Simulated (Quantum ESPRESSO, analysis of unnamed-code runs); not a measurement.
**Vibrations at S_Cl in KCl (Fm-3m) from displaced atoms (Quantum ESPRESSO)**

The cell holds 64 atoms: 32 K, 31 Cl and 1 S. Cell: a = 12.704 Å, b = 12.704 Å, c = 12.704 Å, α = 90.0°, β = 90.0°, γ = 90.0°. It derives from KCl. Nearest the centre at fractional (0.250, 0.500, 0.500): S31 at 0.01 Å, K12 at 3.03 Å, K57 at 3.03 Å, K27 at 3.03 Å, K25 at 3.04 Å, K19 at 3.04 Å, K28 at 3.05 Å, Cl16 at 4.57 Å. The cell carries charge −1.

- method: Quantum ESPRESSO plane-wave DFT, PBE, GBRV 1.5 PBE potentials; relaxation of all atoms of a defect supercell at fixed charge in a uniform background (and 2 further levels or steps)
- program: Quantum ESPRESSO 7.5 and analysis of the unnamed code runs 0.2.0
- settings of one run: cutoff 612.256 eV, 264 bands, valence S: 6.0, Cl: 7.0, K: 9.0 e, potential kinds S: us, Cl: us, K: us
- cost: 43 runs, 4.4 h in all on 4 MPI ranks of Arm Neoverse N1, shared host (the runs of this entry)
- notes: The cell carries charge −1 in a uniform background. The program’s warnings: negative rho. Limits: harmonic modes at zero temperature, one cell at the zone centre, and PBE’s own bond lengths, which move frequencies by a few per cent; hydrogen in a bridge or a short hydrogen bond is strongly anharmonic, and modes on the outer displaced atoms depend on the cut.
- atoms displaced: 7
- highest modes: 198 (3 modes), 152, 124 (2 modes), 114 (3 modes) cm⁻¹
- highest mode lies on: S31, share 0.75

The highest mode lies at 198 cm⁻¹, with a share of 0.75 on S31. In the relaxed cell the nearest neighbours of S31 are K25 at 3.03 Å, K28 at 3.03 Å and K27 at 3.04 Å.

[Hosts, paths, dates, database ids (printed as entryN), source tags and the programs' standing remarks are cut or masked in the printed files.]
